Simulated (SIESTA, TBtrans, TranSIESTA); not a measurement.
# Transport through Sb chain with CO on top of one atom, part 4 of 4

How does Sb chain with CO on top of one atom carry current as the voltage rises? The current runs along the third cell vector; the first and last atoms are layers of the leads.

SIESTA 5.4.2, TranSIESTA 5.4.2 and TBtrans 5.4.2; PBE, numerical atomic orbitals (SZP), PseudoDojo norm-conserving files converted to PSML; Green functions with half-infinite leads (the session's first sound run).

So far, transmission at the Fermi level: step 4 (T(E) at 0 V, case first run) 2.06; step 6 (bias 0.1 V) 2.06; step 8 (bias 0.2 V) 2.06; step 10 (bias 0.4 V) 2.04.

## 13. Transmission and current under bias, bias 0.7 V

This step: PBE, numerical atomic orbitals (SZP), PseudoDojo norm-conserving files converted to PSML; open system by non-equilibrium Green functions (TBtrans 5.4.2).

Contents of TBT.fdf:

```
TS.Voltage 0.7 eV
%block TBT.k
  1 0 0 0.0
  0 1 0 0.0
  0 0 1 0.0
%endblock TBT.k
%block TBT.Contour.line
  from -2.0125 eV to 2.0125 eV
  delta 0.025 eV
  method mid-rule
%endblock TBT.Contour.line
TBT.T.Bulk true
TBT.DOS.Gf true
TBT.T.Eig 3
TBT.Elecs.Eta 0.0001 eV
TBT.DOS.A true
TBT.Current.Orb true
%include DEV.fdf
```

On the command line:

```console
$ OMP_NUM_THREADS=1 mpirun -n 2 tbtrans TBT.fdf > main.tbt0.7.out
```

Output:

```text
[set-up: chosen lines alone; mixer, timer, moment and ruler lines and repeats of a warning are left out throughout]
                           *  WELCOME TO TBtrans  *
reinit: Reading from file TBT.fdf
reinit: System Label: DEV
tbt: Number of transport k-points = 1
tbt: Electronic temperature (reference)             =  300.0000 K
tbt: Voltage                                        =    0.7000 Volts
tbt:           >> Electrodes <<
tbt: >> Left
tbt:   Chemical shift                               =    0.350000 eV
tbt:   Electronic temperature                       =  300.000000 K
[...]
tbt:   Electronic temperature                       =  300.000000 K
tbt:   Electrode self-energy imaginary Eta          =  0.1000E-03 eV
ts:              >> TBtrans contour <<
 Left principal cell is perfect!
 Right principal cell is perfect!
Region (7): [A]-device
  [ 4 -- 10 ]
  [ 1 -- 3 ]
  [ 4 -- 5 ]
  [ 11 -- 13 ]
  [ 9 -- 10 ]
Region (3): [TRI] device region
tbt: [memory] sum of electrode and sparse: 614.703 kB
tbt: Estimated file size of DEV.TBT.nc: 3.902 MB
[...]
Currents (ensure entire Fermi function window):
Left -> Right, V [V] / I [A]: 0.700000     V / 0.536872E-04 A
Left -> Right, V [V] / P [W]: 0.700000     V / -.186146E-04 W
```

Elapsed: 1.6 s, on 2 MPI ranks of Arm Neoverse V1, shared host; peak memory 0.2 GiB.

One spin; bias 0.7 V. The transmission by energy, zero at the mean Fermi level:

| energy (eV) | transmission |
| --- | --- |
| -2.000 | 0.960 |
| -1.900 | 0.963 |
| -1.800 | 0.966 |
| -1.700 | 0.968 |
| -1.600 | 0.970 |
| -1.500 | 0.972 |
| -1.400 | 0.973 |
| -1.300 | 0.975 |
| -1.250 | 2.15 |
| -1.200 | 1.90 |
| -1.100 | 1.78 |
| -1.000 | 1.76 |
| -0.900 | 1.77 |
| -0.800 | 1.79 |
| -0.700 | 1.81 |
| -0.600 | 1.84 |
| -0.500 | 1.87 |
| -0.400 | 1.90 |
| -0.300 | 1.92 |
| -0.200 | 1.95 |
| -0.100 | 1.97 |
| 0.000 | 1.99 |
| 0.100 | 2.01 |
| 0.200 | 2.01 |
| 0.225 | 2.01 |
| 0.300 | 2.01 |
| 0.400 | 2.00 |
| 0.500 | 1.98 |
| 0.600 | 1.94 |
| 0.700 | 1.90 |
| 0.800 | 1.85 |
| 0.900 | 1.79 |
| 1.000 | 1.72 |
| 1.100 | 1.65 |
| 1.200 | 1.58 |
| 1.300 | 1.50 |
| 1.400 | 1.41 |
| 1.500 | 1.30 |
| 1.600 | 1.12 |
| 1.700 | 0.762 |
| 1.800 | 0.693 |
| 1.900 | 0.622 |
| 2.000 | 0.558 |

The current is 107 μA for both spins, so I/V is 1.98 G0. TBtrans prints one spin, half of that.

## 14. The series together

Results by setting:

| bias (V) | current (A, both spins) |
| --- | --- |
| 0.1 | 1.59e-5 |
| 0.2 | 3.18e-5 |
| 0.4 | 6.30e-5 |
| 0.7 | 1.07e-4 |

The runs together. Transmission against energy, zero at the mean Fermi level:

| energy (eV) | 0.1 | 0.2 | 0.4 | 0.7 |
| --- | --- | --- | --- | --- |
| -2.000 | 0.959 | 0.959 | 0.959 | 0.960 |
| -1.800 | 0.962 | 0.962 | 0.964 | 0.966 |
| -1.600 | 0.969 | 0.969 | 0.969 | 0.970 |
| -1.400 | 1.46 | 1.48 | 1.52 | 0.973 |
| -1.250 | 1.56 | 1.57 | 1.64 | 2.15 |
| -1.200 | 1.58 | 1.60 | 1.65 | 1.90 |
| -1.000 | 1.68 | 1.68 | 1.70 | 1.76 |
| -0.800 | 1.78 | 1.78 | 1.78 | 1.79 |
| -0.600 | 1.88 | 1.88 | 1.87 | 1.84 |
| -0.400 | 1.97 | 1.96 | 1.94 | 1.90 |
| -0.200 | 2.03 | 2.03 | 2.01 | 1.95 |
| 0.000 | 2.06 | 2.06 | 2.04 | 1.99 |
| 0.050 | 2.06 | 2.06 | 2.04 | 2.00 |
| 0.100 | 2.06 | 2.06 | 2.04 | 2.01 |
| 0.200 | 2.05 | 2.05 | 2.04 | 2.01 |
| 0.400 | 2.00 | 2.00 | 2.00 | 2.00 |
| 0.600 | 1.92 | 1.92 | 1.93 | 1.94 |
| 0.800 | 1.81 | 1.81 | 1.82 | 1.85 |
| 1.000 | 1.67 | 1.68 | 1.69 | 1.72 |
| 1.200 | 1.54 | 1.54 | 1.55 | 1.58 |
| 1.400 | 1.40 | 1.40 | 1.41 | 1.41 |
| 1.600 | 1.27 | 1.27 | 1.25 | 1.12 |
| 1.800 | 1.08 | 1.05 | 0.707 | 0.693 |
| 2.000 | 0.366 | 0.437 | 0.507 | 0.558 |

## 15. The I-V curve

This step: PBE, numerical atomic orbitals (SZP), PseudoDojo norm-conserving files converted to PSML; open system by non-equilibrium Green functions (SIESTA post-processed).

The currents of all voltages are gathered, beside the estimate that a fixed zero-bias T(E) would give.

The current through one cell, both spins by bias:

| bias (V) | self-consistent (μA) | from the zero-bias transmission (μA) |
| --- | --- | --- |
| 0.000 | 0 | 0 |
| 0.100 | 15.9 | 16.0 |
| 0.200 | 31.8 | 31.9 |
| 0.400 | 63.0 | 63.6 |
| 0.700 | 107 | 111 |

## 16. The junction at zero bias: negf = false and bias = [0]

This step: PBE, numerical atomic orbitals (SZP), PseudoDojo norm-conserving files converted to PSML; periodic run of the junction (SIESTA 5.4.2).

Changed here: periodic cell. A periodic run needs no contour and no self-energies in its cycle; at zero bias it agrees with the open one where the leads screen well.

Contents of DEV.fdf:

```
SystemLabel DEV
NumberOfAtoms 13
NumberOfSpecies 3
%block ChemicalSpeciesLabel
  1 51 Sb
  2 6 C
  3 8 O
%endblock ChemicalSpeciesLabel
LatticeConstant 1.0 Ang
%block LatticeVectors
  9.000000 0.000000 0.000000
  0.000000 9.000000 0.000000
  0.000000 0.000000 30.250000
%endblock LatticeVectors
AtomicCoordinatesFormat Ang
%block AtomicCoordinatesAndAtomicSpecies
  4.500000 4.500000 1.375000 1
  4.500000 4.500000 4.125000 1
  4.500000 4.500000 6.875000 1
  4.500000 4.500000 9.625000 1
  4.500000 4.500000 12.375000 1
  4.500000 4.500000 15.125000 1
  6.370000 4.500000 15.125000 2
  7.530000 4.500000 15.125000 3
  4.500000 4.500000 17.875000 1
  4.500000 4.500000 20.625000 1
  4.500000 4.500000 23.375000 1
  4.500000 4.500000 26.125000 1
  4.500000 4.500000 28.875000 1
%endblock AtomicCoordinatesAndAtomicSpecies
XC.Functional GGA
XC.Authors PBE
PAO.BasisSize SZP
PAO.EnergyShift 0.01 Ry
PAO.SplitNorm 0.15
Mesh.Cutoff 300 Ry
ElectronicTemperature 300 K
Spin non-polarized
MaxSCFIterations 200
SCF.MustConverge true
SCF.DM.Tolerance 0.0001
SCF.H.Tolerance 0.001 eV
SCF.Mixer.Method Pulay
SCF.Mixer.Weight 0.1
SCF.Mixer.History 10
WriteMullikenPop 1
%block kgrid.MonkhorstPack
  1 0 0 0.0
  0 1 0 0.0
  0 0 5 0.0
%endblock kgrid.MonkhorstPack
%block TS.Elecs
  Left
  Right
%endblock TS.Elecs
%block TS.Elec.Left
  HS ELEC.TSHS
  DM-init bulk
  chemical-potential Left
  semi-inf-direction -A3
  electrode-position 1
  bulk true
  Eta 0.0001 eV
  Out-of-core true
  tbt.Out-of-core false
%endblock TS.Elec.Left
%block TS.Elec.Right
  HS ELEC.TSHS
  DM-init bulk
  chemical-potential Right
  semi-inf-direction +A3
  electrode-position end -1
  bulk true
  Eta 0.0001 eV
  Out-of-core true
  tbt.Out-of-core false
%endblock TS.Elec.Right
%block TS.ChemPots
  Left
  Right
%endblock TS.ChemPots
%block TS.ChemPot.Left
  mu V/2
  contour.eq
    begin
      C-Left
      T-Left
    end
%endblock TS.ChemPot.Left
%block TS.Contour.C-Left
  part circle
  from -50.0 eV + V/2 to -10 kT + V/2
  points 25
  method g-legendre
%endblock TS.Contour.C-Left
%block TS.Contour.T-Left
  part tail
  from prev to inf
  points 10
  method g-fermi
%endblock TS.Contour.T-Left
%block TS.ChemPot.Right
  mu -V/2
  contour.eq
    begin
      C-Right
      T-Right
    end
%endblock TS.ChemPot.Right
%block TS.Contour.C-Right
  part circle
  from -50.0 eV - V/2 to -10 kT - V/2
  points 25
  method g-legendre
%endblock TS.Contour.C-Right
%block TS.Contour.T-Right
  part tail
  from prev to inf
  points 10
  method g-fermi
%endblock TS.Contour.T-Right
TS.Elecs.Neglect.Principal true
TS.Contours.Eq.Pole 2.5 eV
%block TS.Contours.nEq
  neq
%endblock TS.Contours.nEq
%block TS.Contour.nEq.neq
  part line
  from -|V|/2 - 5 kT to |V|/2 + 5 kT
  delta 0.02 eV
  method mid-rule
%endblock TS.Contour.nEq.neq
SaveElectrostaticPotential true
DM.UseSaveDM true
SolutionMethod diagon
TS.HS.Save true
```

On the command line:

```console
$ OMP_NUM_THREADS=1 mpirun -n 2 siesta DEV.fdf > main.v0.scf0.out
```

Output:

```text
[...]
initatomlists: Number of atoms, orbitals, and projectors:     13   172   219
siesta: k-grid: Number of k-points = 3
Attempting to read DM from file... Failed...
InitMesh: MESH = 96 x 96 x 320 = 2949120
[...]
iscf     Eharris(eV)        E_KS(eV)     FreeEng(eV)     dDmax    Ef(eV) dHmax(eV)
[...]
scf:   12   -27803.444651   -27803.444685   -27803.474874  0.000623 -4.446915  0.002629
   scf:   13   -27803.444733   -27803.444709   -27803.474875  0.000084 -4.446955  0.002287
   scf:   14   -27803.444763   -27803.444736   -27803.474876  0.000144 -4.446961  0.000286
   scf:   15   -27803.444745   -27803.444741   -27803.474876  0.000011 -4.446991  0.000205
[...]
SCF Convergence by DM+H criterion
max |DM_out - DM_in|         :     0.0000112783
max |H_out - H_in|      (eV) :     0.0002053109
SCF cycle converged after 15 iterations
siesta:         Total =  -27803.444741
siesta:         Fermi =      -4.446991
dhscf: Vacuum level (max, mean) =    0.161027    0.109360 eV
Job completed
```

Run time: 27 s. Hardware: 2 MPI ranks; peak memory 0.76 GiB.

This step gave:

```
free energy  : -27803.4749 eV
Fermi energy : -4.447 eV
lead step    : 0.02184 eV
```

Counted from each run's Fermi level, the end layer's on-site energies lie 0.022 eV from those of the bulk electrode, a small step on average. The largest force on an atom between the electrode layers is 7.5 eV/Å, so this geometry lies far from its minimum at this level.

## 17. T(E) at 0 V: negf = false and bias = [0]

This step: PBE, numerical atomic orbitals (SZP), PseudoDojo norm-conserving files converted to PSML; Hamiltonian of the periodic cell between leads' self-energies (TBtrans 5.4.2).

TBT.fdf: that of step 13 with these lines changed.

```diff
@@ -1,2 +1,3 @@
-TS.Voltage 0.7 eV
+TS.Voltage 0 eV
+TBT.HS DEV.TSHS
 %block TBT.k
```

On the command line:

```console
$ OMP_NUM_THREADS=1 mpirun -n 2 tbtrans TBT.fdf > main.v0.tbt0.out
```

Output:

```text
[set-up: chosen lines alone; mixer, timer, moment and ruler lines and repeats of a warning are left out throughout]
                           *  WELCOME TO TBtrans  *
reinit: Reading from file TBT.fdf
reinit: System Label: DEV
tbt: Number of transport k-points = 1
tbt: Electronic temperature (reference)             =  300.0000 K
tbt: No applied bias
tbt:           >> Electrodes <<
tbt: >> Left
tbt:   Chemical shift                               =    0.000000 eV
tbt:   Electronic temperature                       =  300.000000 K
[...]
tbt:   Electronic temperature                       =  300.000000 K
tbt:   Electrode self-energy imaginary Eta          =  0.1000E-03 eV
ts:              >> TBtrans contour <<
 Left principal cell is perfect!
 Right principal cell is perfect!
Region (7): [A]-device
  [ 4 -- 10 ]
  [ 1 -- 3 ]
  [ 4 -- 5 ]
  [ 11 -- 13 ]
  [ 9 -- 10 ]
Region (3): [TRI] device region
tbt: [memory] sum of electrode and sparse: 614.703 kB
tbt: Estimated file size of DEV.TBT.nc: 3.902 MB
[...]
Currents (ensure entire Fermi function window):
Left -> Right, V [V] / I [A]:  0.00000     V /  0.00000     A
Left -> Right, V [V] / P [W]:  0.00000     V /  0.00000     W
```

Run time: 1.6 s. Hardware: 2 MPI ranks; peak memory 0.2 GiB.

This step gave:

```yaml
transmission_at_the_fermi_level: 2.037
conductance: 2.036 G₀
thermopower: -0.3031 μV/K
```

One spin. Transmission against energy, zero at the Fermi level:

energy (eV), transmission and a bar:
```
   -2.000       0.96 #############
   -1.900       0.96 #############
   -1.800       0.96 #############
   -1.700       0.96 #############
   -1.600       1.02 ##############
   -1.500       1.26 ##################
   -1.400       1.40 ####################
   -1.300       1.49 #####################
   -1.200       1.56 #######################
   -1.100       1.62 #######################
   -1.000       1.68 ########################
   -0.900       1.73 #########################
   -0.800       1.78 ##########################
   -0.700       1.82 ###########################
   -0.600       1.87 ###########################
   -0.500       1.91 ############################
   -0.400       1.95 #############################
   -0.300       1.98 #############################
   -0.200       2.00 #############################
   -0.100       2.02 ##############################
    0.000       2.04 ##############################
    0.100       2.04 ##############################
    0.200       2.04 ##############################
    0.300       2.02 ##############################
    0.400       2.00 #############################
    0.500       1.97 #############################
    0.600       1.93 ############################
    0.700       1.89 ############################
    0.800       1.83 ###########################
    0.900       1.77 ##########################
    1.000       1.70 #########################
    1.100       1.64 ########################
    1.200       1.57 #######################
    1.300       1.50 #####################
    1.400       1.43 ####################
    1.500       1.36 ###################
    1.600       1.29 ##################
    1.700       1.21 #################
    1.800       1.10 ###############
    1.900       0.92 ############
    2.000       0.12
```

The conductance is 2.04 G0, 1.2 % under that of the case first run. The largest eigenchannels at the Fermi level pass 0.97, 0.63 and 0.43.

## 18. What came out

* conductance, first run: 2.06 G₀
* conductance, periodic cell: 2.04 G₀
* current at 0.7 V, first run: 107 μA

In words: The junction conducts 2.06 G0 at zero bias and carries 107 μA at 0.7 V. In the case first run the junction passes 69 % of what the lead's channels allow. At 0.7 V the self-consistent current is 0.97 times what the zero-bias transmission gives. The geometry stands as built, unrelaxed; at zero bias the first case bears forces up to 7.5 eV/Å on atoms away from the electrode layers. The leads are evenly spaced chains of single atoms, an idealisation: real ones can dimerise or buckle, and some carry moments. Of the session's 15 records, 1 is not shown: repeated electrode runs and relaxations, cycles of the same form as earlier ones, some side tests of settings, or summaries that rest on unsound runs.

[Logs are printed without paths, hosts, clocks, repeated set-up lines and the standing remarks that a program may print on its own settings, such as how far it seeks lower states.]

[Hosts, paths, dates, database ids (printed as entryN), source tags and the programs' standing remarks are cut or masked in the printed files.]

[The hand estimate by Mott's formula is printed only where it lies within 25 % of the full integral.]
